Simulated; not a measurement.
**The F-SiC-H chair bilayer (AA) between two gates**

How do the bands of the F-SiC-H chair bilayer (AA) follow a displacement field between two gates?

Method: plane-wave DFT, PBE-D3(BJ), built-in PAW.

## Step 1: The structure

The cell holds 8 atoms: 2 H, 2 C, 2 Si and 2 F. Cell: a = 3.086 Å, b = 3.086 Å, c = 49.447 Å, α = 90.0°, β = 90.0°, γ = 120.0°. Regions: layer 1: F-SiC-H chair, 4 atoms (1 H, 1 C, 1 Si and 1 F); layer 2: F-SiC-H chair, 4 atoms (1 H, 1 C, 1 Si and 1 F). Vacuum lies along c.

## Step 2: Relaxation

The starting cell is a guess, so the in-plane lattice and the atoms are relaxed first, with the slab cut off from its images along the normal.

Input file input.yaml:

```yaml
crystal:
  lattice:
    - [3.0855, 0.0, 0.0]
    - [-1.54275, 2.6721213834, 0.0]
    - [0.0, 0.0, 49.4466666688]
  atoms:
    - { symbol: H, position: [0.6666666667, 0.3333333333, 0.4064985843] }
    - { symbol: C, position: [0.6666666667, 0.3333333333, 0.4281380612] }
    - { symbol: Si, position: [0.3333333333, 0.6666666667, 0.4407442362] }
    - { symbol: F, position: [0.3333333333, 0.6666666667, 0.4747202373] }
    - { symbol: H, position: [0.6666666667, 0.3333333333, 0.5252797627] }
    - { symbol: C, position: [0.6666666667, 0.3333333333, 0.5469192396] }
    - { symbol: Si, position: [0.3333333333, 0.6666666667, 0.5595254146] }
    - { symbol: F, position: [0.3333333333, 0.6666666667, 0.5935014157] }
  periodic: [true, true, false]
kpoints:
  mp_grid: { grid: [12, 12, 1] }
hamiltonian:
  xc: pbe
  dispersion: d3bj
scf:
  occupations: { method: fermi_dirac, width: 0.05 }
  convergence: { dr2_threshold: 1.0e-09 }
relax:
  f_tol: 0.004
  max_steps: 90
  cell: {}
output:
  write_potential: true
  write_density: true
  volumetric_format: npy
```

Run with:

```
$ dft run input.yaml --threads 4 --pin off --max-ram 6144MiB --backend cpu --events-out ev --progress --plain --runs-dir out
```

Numbers of over 12 decimals in the logs are rounded to 6 here.

What it wrote:

```text
Warning: relax.cell: scf.convergence.dr2_threshold = 1e-9 eV is looser than the 2.15962793847e-10 eV advised for a relaxation that steers and ends on the stress (1e-10 eV for each atom of the cell: 8, times the square of relax.cell.stress_2d_tol = 0.05 N/m over 19.2 Å (the atoms' height at the walk's start and 5 Å past either face), 2.598e-2 GPa, over a crystal's default 0.05). What an SCF threshold leaves in a stress goes as its square root, and in the free energy as the threshold itself, and one threshold admits the most on a small cell: [figures from the program's tests cut] Set scf.convergence.dr2_threshold to 2.15962793847e-10 eV or tighter. [rest of the remark cut]
Engine: dft, aarch64-unknown-linux-gnu
Pseudopotentials: kind: paw
Pseudopotential: H, paw, valence charge 1, recommended cutoff 420 eV (normal), H.paw
Pseudopotential: C, paw, valence charge 4, recommended cutoff 420 eV (normal), C.paw
Pseudopotential: Si, paw, valence charge 4, recommended cutoff 420 eV (normal), Si.paw
Pseudopotential: F, paw, valence charge 7, recommended cutoff 420 eV (normal), F.paw
Functional definition: PBE
  parameter kappa = 0.804
  parameter beta = 0.066725
  exchange = pbe_x(kappa = kappa, mu = beta*pi^2/3)
  correlation = pbe_c(beta = beta)
Crystal: 8 atoms, lattice volume = 407.679 Å³
Basis set: ecut = 420 eV, 7917 PW (Γ), exchange–correlation on 48×48×720 points (8 copies of the dense FFT grid, shifted against one another)
Bands: 24, of which v1, the nominal top of the filled ones, is band 16 counted from 1 (15 counted from 0)
Symmetry: 6 space group operations
Space group: P3m1 (ITA 156), of the structure as read, at distance tolerance 7.4e-5 Å
k-points: 19 of 144 (time reversal used)
Non-local potential: H, projectors of the file, l = 0: 2, l = 1: 1
Non-local potential: C, projectors of the file, l = 0: 2, l = 1: 2, l = 2: 1
Non-local potential: Si, projectors of the file, l = 0: 2, l = 1: 2, l = 2: 2
Non-local potential: F, projectors of the file, l = 0: 2, l = 1: 2, l = 2: 1
PAW form: soft (Blöchl's): semilocal exchange-correlation on the pseudo side does not see the compensation charge
PAW one-centre angular grid: H, 110 points (default); XC on 64 Gauss nodes
PAW one-centre angular grid: C, 110 points (default); XC on 64 Gauss nodes
PAW one-centre angular grid: Si, 110 points (default); XC on 64 Gauss nodes
PAW one-centre angular grid: F, 110 points (default); XC on 64 Gauss nodes
Initial density: superposition of atomic densities (neutral atoms: chi_scale 0, normalization atom), corrected by the library's trained network
Initial wavefunctions: pseudopotential atomic-orbital guess
Functional: x = pbe(κ = 0.804, μ = 0.219515), c = pbe(β = 0.066725)
SCF iter   1: F=—  HF=-3425.703739 eV  |F-HF|=—  |Δ(HF+E_count)|=         —  Δρ=1.93e-3  dr2=2.10e-1  ethr=1.77e-3  ⟨swp⟩=14.9  Hψ=4023  notcnv=0  defer=9
preconditioner: auto → Resta (q_TF=auto, 1.785 Å⁻¹)  ε∞=1.7  [insulator: Δε(μ)=2.171 eV  Ē_g=11.503 eV  σ=0.050 eV  W_gap=1.00  n_scr=28 (ndim 8)  ℏωp=9.7 eV  f_vac=0.759  D(μ)=0.00/eV (n_scr^D=0)  ε∞_Penn≈1.7  vacuum switching on, ρ_ref=9.6e-3 e/Å³]
SCF iter   2: F=—  HF=-3425.618838 eV  |F-HF|=—  |Δ(HF+E_count)|=   8.49e-2  Δρ=1.80e-3  dr2=3.32e-2  ethr=6.57e-4  ⟨swp⟩=3.7  Hψ=981  notcnv=0  defer=46
preconditioner: auto → LDOS  [metal: Δε(μ)=0.140 eV  Ē_g=10.669 eV  σ=0.050 eV  W_gap=0.50  n_scr=28 (ndim 8)  ℏωp=9.7 eV  f_vac=0.761  D(μ)=0.38/eV (n_scr^D=6)  β→1.0]
SCF iter   3: F=—  HF=-3425.615336 eV  |F-HF|=—  |Δ(HF+E_count)|=   3.50e-3  Δρ=1.92e-3  dr2=2.07e-2  ethr=1.04e-4  ⟨swp⟩=4.7  Hψ=1394  notcnv=0  defer=40
SCF iter   4: F=—  HF=-3425.611929 eV  |F-HF|=—  |Δ(HF+E_count)|=   3.41e-3  Δρ=7.79e-4  dr2=6.38e-2  ethr=6.46e-5  ⟨swp⟩=3.1  Hψ=807  notcnv=0  defer=40  recentre
SCF iter   5: F=—  HF=-3425.615411 eV  |F-HF|=—  |Δ(HF+E_count)|=   3.48e-3  Δρ=7.71e-4  dr2=5.70e-2  ethr=6.46e-5  ⟨swp⟩=3.6  Hψ=875  notcnv=0  defer=40
SCF iter   6: F=—  HF=-3425.610297 eV  |F-HF|=—  |Δ(HF+E_count)|=   5.11e-3  Δρ=5.48e-4  dr2=1.38e-3  ethr=6.46e-5  ⟨swp⟩=2.7  Hψ=750  notcnv=0  defer=40
SCF iter   7: F=—  HF=-3425.610718 eV  |F-HF|=—  |Δ(HF+E_count)|=   4.21e-4  Δρ=3.64e-4  dr2=2.31e-2  ethr=4.30e-6  ⟨swp⟩=3.1  Hψ=1002  notcnv=0  defer=40
SCF iter   8: F=—  HF=-3425.610355 eV  |F-HF|=—  |Δ(HF+E_count)|=   3.62e-4  Δρ=2.72e-4  dr2=6.97e-3  ethr=4.30e-6  ⟨swp⟩=2.5  Hψ=786  notcnv=0  defer=40
SCF iter   9: F=—  HF=-3425.610099 eV  |F-HF|=—  |Δ(HF+E_count)|=   2.56e-4  Δρ=1.39e-4  dr2=2.24e-3  ethr=4.30e-6  ⟨swp⟩=1.8  Hψ=521  notcnv=0  defer=41
SCF iter  10: F=—  HF=-3425.610020 eV  |F-HF|=—  |Δ(HF+E_count)|=   7.95e-5  Δρ=2.81e-5  dr2=1.12e-4  ethr=4.30e-6  ⟨swp⟩=2.1  Hψ=517  notcnv=0  defer=41
SCF iter  11: F=—  HF=-3425.610019 eV  |F-HF|=—  |Δ(HF+E_count)|=   6.01e-7  Δρ=1.10e-5  dr2=1.66e-5  ethr=3.49e-7  ⟨swp⟩=2.2  Hψ=612  notcnv=0  defer=41
SCF iter  12: F=—  HF=-3425.610156 eV  |F-HF|=—  |Δ(HF+E_count)|=   1.37e-4  Δρ=8.54e-6  dr2=5.03e-6  ethr=5.19e-8  ⟨swp⟩=1.9  Hψ=534  notcnv=0  defer=41
SCF iter  13: F=—  HF=-3425.610155 eV  |F-HF|=—  |Δ(HF+E_count)|=   3.66e-7  Δρ=1.11e-5  dr2=9.33e-6  ethr=1.57e-8  ⟨swp⟩=2.5  Hψ=656  notcnv=0  defer=41
SCF iter  14: F=—  HF=-3425.610155 eV  |F-HF|=—  |Δ(HF+E_count)|=   1.60e-7  Δρ=4.64e-6  dr2=2.04e-6  ethr=1.57e-8  ⟨swp⟩=1.2  Hψ=442  notcnv=0  defer=41
SCF iter  15: F=—  HF=-3425.610180 eV  |F-HF|=—  |Δ(HF+E_count)|=   2.53e-5  Δρ=1.26e-6  dr2=1.57e-7  ethr=6.37e-9  ⟨swp⟩=1.5  Hψ=470  notcnv=0  defer=43
SCF iter  16: F=—  HF=-3425.610180 eV  |F-HF|=—  |Δ(HF+E_count)|=   2.72e-9  Δρ=6.54e-7  dr2=1.86e-9  ethr=4.91e-10  ⟨swp⟩=2.1  Hψ=610  notcnv=0  defer=43
SCF iter  17: F=-3425.610180 eV  HF=-3425.610180 eV  |F-HF|=1.60e-10  |Δ(HF+E_count)|=  5.09e-10  Δρ=9.95e-8  dr2=1.14e-10  ethr=3.13e-12  ⟨swp⟩=11.9  Hψ=3467  notcnv=0
SCF 1 converged in 17 iterations: F = -3425.610180 eV  dr2 = 1.14e-10
  greatest PAW one-centre occupation: 0.932 electrons in one spin orbital (limit 2), on the F atom at site 7 (counted from 0), in its partial waves of l = 0
relax step   1: F+E_penalty+E_count = -3425.61018041 eV  Δ(F+E_penalty+E_count) = +0.000e0 eV  max|allowed force component| = 2.446e0 eV/Å  Δτ_max = 0.0000 Å  P = +1.309 N/m  Ω = 407.679 Å³  fix = [c, alpha, beta]  reactions: c +0.000 N/m  (17 SCF iters, accepted)
Crystal: 8 atoms, lattice volume = 416.722 Å³
Basis set: ecut = 420 eV, 8073 PW (Γ), exchange–correlation on 48×48×720 points (8 copies of the dense FFT grid, shifted against one another)
Initial density: handed on by an earlier stage of this run
[...]
relax step   8: F+E_penalty+E_count = -3425.93781017 eV  Δ(F+E_penalty+E_count) = +1.699e-4 eV  max|allowed force component| = 1.504e-3 eV/Å  Δτ_max = 0.0007 Å  P = +0.003 N/m  Ω = 415.072 Å³  energy of the carried Pulay correction = -1.931e-4 eV  fix = [c, alpha, beta]  reactions: c +0.000 N/m  (6 SCF iters, accepted)
iter 1 solved again at ethr=1.53e-6 eV; its pass at ethr=3.10e-3 eV (dr2=4.88e-4 eV) is discarded
SCF iter   1: F=—  HF=-3425.938038 eV  |F-HF|=—  |Δ(HF+E_count)|=         —  Δρ=2.47e-5  dr2=8.25e-5  ethr=1.53e-6  ⟨swp⟩=5.0  Hψ=5941  notcnv=0
preconditioner: auto → LDOS  [metal: Δε(μ)=0.120 eV  Ē_g=10.890 eV  σ=0.050 eV  W_gap=0.45  n_scr=28 (ndim 8)  ℏωp=9.6 eV  f_vac=0.774  D(μ)=0.45/eV (n_scr^D=6)  β→1.0]
SCF iter   2: F=—  HF=-3425.937998 eV  |F-HF|=—  |Δ(HF+E_count)|=   3.94e-5  Δρ=2.03e-5  dr2=6.32e-5  ethr=2.58e-7  ⟨swp⟩=2.6  Hψ=582  notcnv=0
SCF iter   3: F=—  HF=-3425.937979 eV  |F-HF|=—  |Δ(HF+E_count)|=   1.91e-5  Δρ=1.05e-5  dr2=1.58e-5  ethr=1.97e-7  ⟨swp⟩=1.3  Hψ=470  notcnv=0
SCF iter   4: F=—  HF=-3425.937992 eV  |F-HF|=—  |Δ(HF+E_count)|=   1.26e-5  Δρ=3.74e-6  dr2=2.40e-6  ethr=4.94e-8  ⟨swp⟩=1.6  Hψ=505  notcnv=0
SCF iter   5: F=—  HF=-3425.937933 eV  |F-HF|=—  |Δ(HF+E_count)|=   5.90e-5  Δρ=3.23e-6  dr2=1.75e-6  ethr=7.49e-9  ⟨swp⟩=1.9  Hψ=539  notcnv=0
SCF iter   6: F=—  HF=-3425.937940 eV  |F-HF|=—  |Δ(HF+E_count)|=   6.79e-6  Δρ=2.61e-6  dr2=1.10e-6  ethr=5.47e-9  ⟨swp⟩=1.5  Hψ=465  notcnv=0
SCF iter   7: F=—  HF=-3425.937942 eV  |F-HF|=—  |Δ(HF+E_count)|=   2.09e-6  Δρ=1.74e-6  dr2=4.96e-7  ethr=3.44e-9  ⟨swp⟩=1.4  Hψ=467  notcnv=0
SCF iter   8: F=—  HF=-3425.937942 eV  |F-HF|=—  |Δ(HF+E_count)|=   2.25e-7  Δρ=1.32e-6  dr2=3.28e-7  ethr=1.55e-9  ⟨swp⟩=1.4  Hψ=487  notcnv=0
SCF iter   9: F=—  HF=-3425.937942 eV  |F-HF|=—  |Δ(HF+E_count)|=   1.02e-7  Δρ=1.20e-6  dr2=2.62e-7  ethr=1.03e-9  ⟨swp⟩=1.4  Hψ=464  notcnv=0
SCF iter  10: F=—  HF=-3425.937942 eV  |F-HF|=—  |Δ(HF+E_count)|=   2.48e-7  Δρ=4.09e-7  dr2=9.56e-9  ethr=8.19e-10  ⟨swp⟩=1.4  Hψ=463  notcnv=0
iter 11 met the thresholds in force, and the SCF goes on: an eigenvalue changes by 1.11 meV, over its tolerance of 1.07 meV (output.eigenvalues, Limitations)
SCF iter  11: F=-3425.937942 eV  HF=-3425.937942 eV  |F-HF|=1.19e-8  |Δ(HF+E_count)|=   6.80e-9  Δρ=1.16e-7  dr2=9.75e-11  ethr=3.13e-12  ⟨swp⟩=15.4  Hψ=4370  notcnv=0
iter 12 met the thresholds in force, and the SCF goes on: an eigenvalue changes by 1.85 meV, over its tolerance of 1.07 meV (output.eigenvalues, Limitations)
SCF iter  12: F=-3425.937942 eV  HF=-3425.937942 eV  |F-HF|=2.38e-8  |Δ(HF+E_count)|=   1.19e-8  Δρ=9.62e-8  dr2=9.22e-11  ethr=1.00e-12  ⟨swp⟩=8.0  Hψ=2886  notcnv=0
Mixer restart at iter 12: flushing history
SCF iter  13: F=-3425.937942 eV  HF=-3425.937942 eV  |F-HF|=1.58e-8  |Δ(HF+E_count)|=   2.48e-8  Δρ=4.09e-7  dr2=1.67e-8  ethr=1.00e-12  ⟨swp⟩=2.2  Hψ=760  notcnv=0  κ⁻¹=1.0e0(r=1)
SCF iter  14: F=-3425.937942 eV  HF=-3425.937942 eV  |F-HF|=2.82e-10  |Δ(HF+E_count)|=  8.40e-10  Δρ=1.54e-7  dr2=2.87e-10  ethr=1.00e-12  ⟨swp⟩=9.2  Hψ=3356  notcnv=0
SCF 9 converged in 14 iterations: F = -3425.937942 eV  dr2 = 2.87e-10
relax step   9: F+E_penalty+E_count = -3425.93794220 eV  Δ(F+E_penalty+E_count) = -1.320e-4 eV  max|allowed force component| = 1.487e-3 eV/Å  Δτ_max = 0.0000 Å  P = +0.006 N/m  Ω = 415.072 Å³  fix = [c, alpha, beta]  reactions: c +0.000 N/m  stress off target by 5.91e-3 N/m on what of the cell is left free  SCF on the basis re-selected at this cell (its energy is not comparable with the rows above)  (14 SCF iters)
basis re-selected at this cell: Δ(F+E_penalty+E_count) = -1.320e-4 eV, ΔP = +0.003 N/m vs the last step (what re-selecting the basis moved, of the pressure what is left beyond the Pulay correction that the steps carried, after the strain that the cell walked since its last selection, with what the two solves' SCF thresholds leave and, on support functions, any second-order correction that the steps lacked; it is no m [...]
WARN: The output density's exchange-correlation potential varies sharply where the density is thin. Do not read a vacuum level from v_tot or v_xc, or from such a field of the output density. On a cell that repeats whose density bears no net charge and no dipole along the vacuum's axis use v_es (v_loc + v_h of the components); under efield.dipole_correction with no amplitude use v_es + v_field, which holds any externa [...]
SCF converged after 14 iterations
an eigenvalue changed by more than its tolerance at an iteration that met the thresholds in force, so the SCF went on 2 times, its first undamped step at iteration 12: the last check found none over its tolerance
Free energy (F): -3425.937942 eV
Harris-Foulkes:  -3425.937942 eV  (|F-HF|=2.82e-10)
Internal energy: -3425.934282 eV  (E = F + TS)
E sigma→0 (E₀):  -3425.936112 eV
Entropy (-TS):   -0.003660 eV (-0.457 meV/atom)
Fermi energy:    -4.963151 eV
--- Per-component energies (eV) ---
  E_band       = -449.989174
  E_kinetic    = 711.833772
  E_local      = -101113.610436  (includes V_loc(G=0)·N_el)
  E_nonlocal   = 252.930297
  E_hartree    = 50147.608810
  E_xc         = -386.916101
  E_vxc        = -444.077559  (∫ρ·V_xc dr)
  E_paw        = -1626.562113  (= ΣΔE_a)
  E_vpaw       = -152.286392  (= ΣTr[D̂ρ^β])
  E_aug_tail   = 0.001578  (compensation charges beyond the density's cutoff)
  E_ewald      = 48589.606377
  E_disp       = -0.826466  (pairwise vdW)
  E_smearing   = -0.003660  (= −TS)
  E_closure    = 0.000000  (closes the sum)
  Σ components = -3425.937942   (vs F -3425.937942, Δ=0.00e0)
--- Forces (eV/Å), atoms counted from 1 ---
  atom   1  H     -0.00000000    -0.00000000    -0.00043549
  atom   2  C      0.00000000     0.00000000    -0.00060621
  atom   3  Si     0.00000000    -0.00000000     0.00148092
  atom   4  F      0.00000000     0.00000000    -0.00046591
  atom   5  H     -0.00000000    -0.00000000    -0.00107018
  atom   6  C     -0.00000000     0.00000000    -0.00002200
  atom   7  Si     0.00000000    -0.00000000     0.00140020
  atom   8  F      0.00000000     0.00000000    -0.00033294
  max |Σ_I F_I| component: 5.16e-5 eV/Å
--- 2D stress c σ (N/m, compression-positive) ---
        0.005905       0.000000       0.000000
        0.000000       0.005905      -0.000000
        0.000000      -0.000000       0.000000
  P = ½ c Tr σ = 0.0059 N/m
--- Band table (eV; the first three rows and the last of 19) ---
  k-point 0: bands = [... 12 lower, -8.0454, -8.0454, -4.9874, -4.9786, -4.9786, -3.8168, -3.2980, -3.0959, ... 4 higher]
  k-point 1: bands = [... 12 lower, -8.0918, -8.0739, -5.4991, -5.1034, -4.8503, -3.6744, -3.1373, -2.8278, ... 4 higher]
  k-point 2: bands = [... 12 lower, -8.2173, -8.1527, -6.6051, -5.4083, -4.4490, -3.2533, -2.7716, -2.5578, ... 4 higher]
  k-point 18: bands = [... 12 lower, -9.7758, -9.1922, -8.0457, -7.5975, -1.8058, -1.4759, -0.0010, 1.0625, ... 4 higher]
  the weakly bound empty levels are not read free of the cell's end (no_gap_told)
--- Relaxed structure (7 steps of the walk, 7 accepted, 2 SCFs on fresh bases) ---
  F+E_penalty+E_count = -3425.93794220 eV   max|allowed force component| = 1.487e-3 eV/Å   (the final SCF, on the basis selected at the relaxed cell)
  cell:  # Å, volume = 415.0723 Å³
    - [3.113351, 0.0, 0]
    - [-1.556675, 2.696241, 0]
    - [0, 0, 49.4466666688]
  atoms:
    - { symbol: H, position: [0.666667, 0.333333, 0.412164] }
    - { symbol: C, position: [0.666667, 0.333333, 0.434555] }
    - { symbol: Si, position: [0.333333, 0.666667, 0.445813] }
    - { symbol: F, position: [0.333333, 0.666667, 0.478183] }
    - { symbol: H, position: [0.666667, 0.333333, 0.520634] }
    - { symbol: C, position: [0.666667, 0.333333, 0.542967] }
    - { symbol: Si, position: [0.333333, 0.666667, 0.554359] }
    - { symbol: F, position: [0.333333, 0.666667, 0.586652] }
```

The job ended after 62 s (4 threads of Arm Neoverse V1, shared host; peak memory 0.9 GiB; 4 min of CPU time).

Relaxation path:

| step | energy less that of the first step (eV) | largest force component (eV/Å) | volume (Å³) |
| --- | --- | --- | --- |
| 1 | 0.0000 | 2.4464 | 407.68 |
| 2 | -0.2397 | 1.4918 | 416.72 |
| 3 | -0.3200 | 0.2573 | 415.70 |
| 4 | -0.3223 | 0.0316 | 415.12 |
| 5 | -0.3226 | 0.0046 | 414.76 |
| 6 | -0.3226 | 0.0023 | 414.77 |
| 7* | -0.3278 | 0.0030 | 414.77 |
| 8 | -0.3276 | 0.0015 | 415.07 |
| 9* | -0.3278 | 0.0015 | 415.07 |

Relaxation steps marked * repeat the geometry before them on a plane-wave basis chosen anew for their cell, so energy and pressure can jump there.

Forces are held to the 6 operations that the run works with; a distortion that breaks them can't arise in this run.

| cell as run | before | after | change |
| --- | --- | --- | --- |
| a (Å) | 3.086 | 3.113 | +0.9 % |
| b (Å) | 3.086 | 3.113 | +0.9 % |

The atoms that moved most (Å, along periodic axes as changes of fractional coordinates times the final cell, across vacuum about the mean position):

| atom | dx | dy | dz | length |
| --- | --- | --- | --- | --- |
| F8 | 0.000 | 0.000 | -0.339 | 0.339 |
| C2 | 0.000 | 0.000 | 0.317 | 0.317 |
| H1 | 0.000 | 0.000 | 0.280 | 0.280 |
| Si7 | 0.000 | 0.000 | -0.255 | 0.255 |
| Si3 | 0.000 | 0.000 | 0.251 | 0.251 |
| H5 | 0.000 | 0.000 | -0.230 | 0.230 |
| C6 | 0.000 | 0.000 | -0.195 | 0.195 |
| F4 | 0.000 | 0.000 | 0.171 | 0.171 |

Numbers from this step:

| Quantity | Value |
| --- | --- |
| energy at zero smearing | -3425.9361 eV |

The lattice constant a goes from 3.086 to 3.113 Å.

(Part 1 of 3 ends here.)

[Logs are printed without paths, hosts, clocks, repeated set-up lines and the standing remarks that a program may print on its own settings, such as how far it seeks lower states.]

[Hosts, paths, dates, database ids (printed as entryN), source tags and the programs' standing remarks are cut or masked in the printed files.]

[Maps of the electrostatic potential energy from the program leave out the sawtooth potential of an applied field or a dipole correction, so their vacuum need not be flat; planar profiles and work functions include it.]
